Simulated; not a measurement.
# One crystal, many levels of theory: In2S3 (alpha (ferroelectric) quintuple layer)

Wanted: a ladder of band gaps for In2S3 (alpha (ferroelectric) quintuple layer), cheapest first.

Main program and level: unnamed code; density functionals, hybrids and G0W0, plane waves, PAW.

This is a report of a sequence of runs, with most program output left out.

In doubt: masses and optical values from hybrid runs of this build are listed as unsure (step 7), which bears on the screening that GW takes from such a start.

## 1. The structure

The cell holds 5 atoms: 3 S and 2 In. Cell: a = 3.928 Å, b = 3.928 Å, c = 36.000 Å, α = 90.0°, β = 90.0°, γ = 120.0°. Vacuum lies along c.

The structure was relaxed with PBE. The runs that relaxed it are not among those shown. The Coulomb interaction is cut off across the vacuum.

## 2. PBE on the 6×6×1 mesh

Levels along a band path, at the cheap level, show where the edges lie and whether the meshes to come will hold them.

This step: DFT, PBE, plane waves, PAW; PAW set soft_1.

The input, input.yaml:

```yaml
crystal:
  lattice:
    - [3.9282506476, 0.0, 0.0]
    - [-1.9641253238, 3.4019648532, 0.0]
    - [0.0, 0.0, 36.0]
  atoms:
    - { symbol: S, position: [0.0, 0.0, 0.5887196064] }
    - { symbol: In, position: [0.3333333333, 0.6666666667, 0.556910263] }
    - { symbol: S, position: [0.3333333333, 0.6666666667, 0.4899524445] }
    - { symbol: In, position: [0.6666666667, 0.3333333333, 0.4447560755] }
    - { symbol: S, position: [0.0, 0.0, 0.4112803936] }
  periodic: [true, true, false]
kpoints:
  mp_grid: { grid: [6, 6, 1] }
  band_path:
    path:
      - [0, 0, 0]
      - [0.5, 0, 0]
      - [0.3333333333333, 0.3333333333333, 0]
      - [0, 0, 0]
    npoints: 10
hamiltonian:
  xc: pbe
  pseudopotentials: { kind: paw, paw: { folder: soft_1 } }
scf:
  occupations: { method: fermi_dirac, width: 0.02 }
  n_extra_bands: 5
output:
  eigenvalues: true
  forces: true
  stress: true
  write_density: true
  write_potential: true
  elf: true
  volumetric_format: npy
```

The run is started by

```
dft run input.yaml --threads 4 --pin off --max-ram 17510MiB --backend cpu --events-out ev --progress --plain --runs-dir out
```

Elapsed: 7 s, on 4 threads of Arm Neoverse V2, shared host; peak memory 0.77 GiB; 27 s of CPU time.

Numbers from this step:

```yaml
filled_bands: 22
gap: 1.163 eV
valence_top_at: k = (0.000, 0.167, 0.000)
conduction_bottom_at: Γ
least_direct_gap: 1.239 eV
cell_height: 36 Å
thickness_between_outer_atoms: 6.388 Å
ionisation_potential_top_face: 5.627 eV
electron_affinity_top_face: 4.465 eV
```

The gap is indirect, with the least direct gap 0.08 eV higher.

## 3. PBE+SOC on the 6×6×1 mesh

Spin-orbit coupling can split or shift the edges; a non-collinear run measures by how much.

This step: DFT, PBE with spin-orbit coupling, plane waves, PAW; PAW set soft_1.

Edit input.yaml of step 2 so:

```diff
@@ -23,6 +23,9 @@
   xc: pbe
-  pseudopotentials: { kind: paw, paw: { folder: soft_1 } }
+  pseudopotentials: { kind: paw_fr, paw: { folder: soft_1 } }
 scf:
   occupations: { method: fermi_dirac, width: 0.02 }
-  n_extra_bands: 5
+  n_extra_bands: 10
+magnetization:
+  noncollinear: true
+  spin_orbit: true
 output:
```

Run time: 52 s. Hardware: 4 threads; peak memory 2.1 GiB.

This step gave:

| Item | Value |
| --- | --- |
| filled bands | 44 |
| gap | 1.162 eV |
| valence top at | k = (0.000, 0.167, 0.000) |
| conduction bottom at | Γ |
| least direct gap | 1.213 eV |
| cell height | 36 Å |
| thickness between outer atoms | 6.388 Å |
| ionisation potential (top face) | 5.625 eV |
| electron affinity (top face) | 4.463 eV |

The gap is that of PBE.

## 4. HSE06 on the 3×3×1 mesh

The screened hybrid is the usual rung above semilocal functionals: a quarter of exact exchange, cut off beyond a few ångström.

This step: DFT, HSE06, plane waves, PAW; PAW set soft_1.

The input, input.yaml:

```yaml
crystal:
  lattice:
    - [3.9282506476, 0.0, 0.0]
    - [-1.9641253238, 3.4019648532, 0.0]
    - [0.0, 0.0, 36.0]
  atoms:
    - { symbol: S, position: [0.0, 0.0, 0.5887196064] }
    - { symbol: In, position: [0.3333333333, 0.6666666667, 0.556910263] }
    - { symbol: S, position: [0.3333333333, 0.6666666667, 0.4899524445] }
    - { symbol: In, position: [0.6666666667, 0.3333333333, 0.4447560755] }
    - { symbol: S, position: [0.0, 0.0, 0.4112803936] }
  periodic: [true, true, false]
kpoints:
  mp_grid: { grid: [3, 3, 1] }
  band_path:
    path:
      - [0.0, 0.0, 0.0]
      - [0.5, 0.0, 0.0]
      - [0.3333333333, 0.3333333333, 0.0]
      - [0.0, 0.1666666667, 0.0]
    npoints: 1
hamiltonian:
  xc: hse06
  pseudopotentials: { kind: paw, paw: { folder: soft_1 } }
scf:
  occupations: { method: fixed }
  n_extra_bands: 5
  convergence: { dr2_threshold: 1.0e-10 }
output:
  eigenvalues: true
```

It took 48 s on 4 threads; peak memory 1.2 GiB.

This step gave:

```
gap                             : 2.019 eV
valence top at                  : k = (0.000, 0.167, 0.000)
conduction bottom at            : Γ
least direct gap                : 2.076 eV
ionisation potential (top face) : 6.131 eV
electron affinity (top face)    : 4.112 eV
```

The gap stands +0.86 eV against PBE.

## 5. PBE0 on the 3×3×1 mesh

PBE0 differs from HSE06 by long-range exchange, so the pair shows what that tail is worth.

This step: DFT, PBE0, plane waves, PAW; PAW set soft_1.

Edit input.yaml of step 4 so:

```diff
@@ -22,3 +22,3 @@
 hamiltonian:
-  xc: hse06
+  xc: pbe0
   pseudopotentials: { kind: paw, paw: { folder: soft_1 } }
@@ -27,4 +27,7 @@
   n_extra_bands: 5
-  convergence: { dr2_threshold: 1.0e-10 }
 output:
   eigenvalues: true
+  write_density: true
+  write_potential: true
+  elf: true
+  volumetric_format: npy
```

The job ended after 46 s (4 threads; peak memory 1.2 GiB; 2.8 min of CPU time).

This step gave:

```yaml
gap: 2.708 eV
valence_top_at: k = (0.000, 0.167, 0.000)
conduction_bottom_at: Γ
least_direct_gap: 2.775 eV
ionisation_potential_top_face: 6.483 eV
electron_affinity_top_face: 3.775 eV
```

The gap stands +1.55 eV against PBE.

## 6. G0W0@PBE, 6×6×1 mesh, 572 empty bands, screening to 65 eV, PAW set soft_1 files

Now the one-shot GW correction: screening in the RPA, then the self-energy of the levels asked for. This step takes PAW set soft_1 files.

This step: G0W0 on PBE, plane waves, PAW; PAW set soft_1.

The input, input.yaml:

```yaml
crystal:
  lattice:
    - [3.9282506476, 0.0, 0.0]
    - [-1.9641253238, 3.4019648532, 0.0]
    - [0.0, 0.0, 36.0]
  atoms:
    - { symbol: S, position: [0.0, 0.0, 0.5887196064] }
    - { symbol: In, position: [0.3333333333, 0.6666666667, 0.556910263] }
    - { symbol: S, position: [0.3333333333, 0.6666666667, 0.4899524445] }
    - { symbol: In, position: [0.6666666667, 0.3333333333, 0.4447560755] }
    - { symbol: S, position: [0.0, 0.0, 0.4112803936] }
  periodic: [true, true, false]
kpoints:
  mp_grid: { grid: [6, 6, 1] }
hamiltonian:
  xc: pbe
  pseudopotentials: { kind: paw, paw: { folder: soft_1 } }
scf:
  occupations: { method: fixed }
  convergence: { dr2_threshold: 1.0e-10 }
gw:
  n_empty_bands: 572
  ecut_chi: 65.0
  qp_bands: [v2, c2]
  qp_kpoints: band_edges
  screening: { model: contour_deformation }
```

Run time: 8.3 min. Hardware: 4 threads; peak memory 7.2 GiB; 32 min of CPU time.

Numbers from this step:

| Property | Result |
| --- | --- |
| bands summed | 594 |
| plane waves in the screening matrix | 605 |
| G0W0 gap on the mesh | 2.325 eV |
| k of the valence top | 0, 0.1667, 0 |
| k of the conduction bottom | 0, 0, 0 |
| starting gap on the mesh | 1.163 eV |
| least direct G0W0 gap on the computed points | 2.395 eV |

The gap on the mesh goes from 1.16 eV to 2.32 eV, a correction of +1.16 eV. Between the two edge states, bare exchange in place of the xc potential would open the gap by 6.11 eV, and correlation takes back 4.95 eV.

## 7. G0W0@HSE06, 6×6×1 mesh, 266 empty bands, screening to 39 eV, PAW set soft_1 files

One-shot GW remembers its start. Another functional's orbitals and levels show by how much. Bands and cutoff are not those of the step before, so part of the change comes from them.

This step: G0W0 on HSE06, plane waves, PAW; PAW set soft_1.

Edit input.yaml of step 6 so:

```diff
@@ -15,3 +15,3 @@
 hamiltonian:
-  xc: pbe
+  xc: hse06
   pseudopotentials: { kind: paw, paw: { folder: soft_1 } }
@@ -19,6 +19,5 @@
   occupations: { method: fixed }
-  convergence: { dr2_threshold: 1.0e-10 }
 gw:
-  n_empty_bands: 572
-  ecut_chi: 65.0
+  n_empty_bands: 266
+  ecut_chi: 39.0
   qp_bands: [v2, c2]
```

Elapsed: 8.2 min, on 4 threads; peak memory 7.4 GiB.

This step gave:

| Quantity | Value |
| --- | --- |
| bands summed | 288 |
| plane waves in the screening matrix | 217 |
| G0W0 gap on the mesh | 2.735 eV |
| k of the valence top | 0, 0.1667, 0 |
| k of the conduction bottom | 0, 0, 0 |
| starting gap on the mesh | 1.970 eV |
| least direct G0W0 gap on the computed points | 2.781 eV |

Against the run with 6×6×1 mesh, 572 empty bands, screening to 65 eV, PAW set soft_1 files on PBE, the gap moves by +0.41 eV, while the start moved by +0.81 eV.

## 8. The ladder

Times are wall times on 4 threads of Arm Neoverse V2, shared host, good to a factor of about two. G0W0 rows are gaps on the mesh, lowered by the amount that the mesh misses the start's edges, a rough step that assumes the same correction there, and left as they are where G0W0 moved an edge. Each GW time includes its own self-consistent start, and the row with a band path holds that path's cost.

```
     level   mesh  empty bands, cutoff  gap (eV)  least direct gap (eV)     time
       PBE  6×6×1                    -      1.16                   1.24      7 s
   PBE+SOC  6×6×1                    -      1.16                   1.21     52 s
     HSE06  3×3×1                    -      2.02                   2.08     48 s
      PBE0  3×3×1                    -      2.71                   2.77     46 s
  G0W0@PBE  6×6×1           572, 65 eV      2.32                      -  8.3 min
G0W0@HSE06  6×6×1           266, 39 eV      2.74                      -  8.2 min
```

## 9. What came out

- PBE: 1.16 eV
- PBE+SOC: 1.16 eV
- HSE06: 2.02 eV
- PBE0: 2.71 eV
- G0W0@PBE: 2.32 eV (594 bands)
- G0W0@HSE06: 2.74 eV (288 bands)
- how G0W0 is read: gap on the mesh, lowered by the amount that the mesh misses the start's edges, a rough step that assumes the same correction there
- known limits: not at the basis limit; coarse mesh for a sheet; no spin-orbit coupling

In words: No functional comes within 0.25 eV of G0W0@PBE. Of the functionals, HSE06 lies nearest G0W0@PBE (−0.31 eV), at 0.097 times its time. The G0W0 values span 0.41 eV over their starting points, which themselves span 0.81 eV; the highest and lowest are at different counts of bands, so the spread is not like for like. PBE0 lies 0.69 eV above HSE06, from the long-range exchange that HSE06 screens away. Spin-orbit coupling changes the PBE gap by −0.001 eV; only rows marked SOC hold it. The G0W0 rows differ in bands and cutoff, so their differences hold a basis part of either sign. Bands and cutoff are finite, so the gap is not at the basis limit. The miss can reach some tenths of an eV and take either sign; the mesh is an error of its own. Mesh or cutoff lie under what a gap needs, so these runs test behaviour and cost; their gaps are not to be quoted. The mesh in the plane is coarse for a sheet; gap and any exciton binding can still move on denser ones.

[Paths, hosts, dates, memory and timing lines, banners, echoed tables and standing remarks are left out of the program output.]

[Logs are printed without paths, hosts, clocks, repeated set-up lines and the standing remarks that a program may print on its own settings, such as how far it seeks lower states.]

[Runs of the session that timed out or met a known fault of the program may be left out.]

[Cells called generated may have been cut or substituted from an entry of the Crystallography Open Database or the Materials Project.]

[Hosts, paths, dates, database ids (printed as entryN), source tags and the programs' standing remarks are cut or masked in the printed files.]
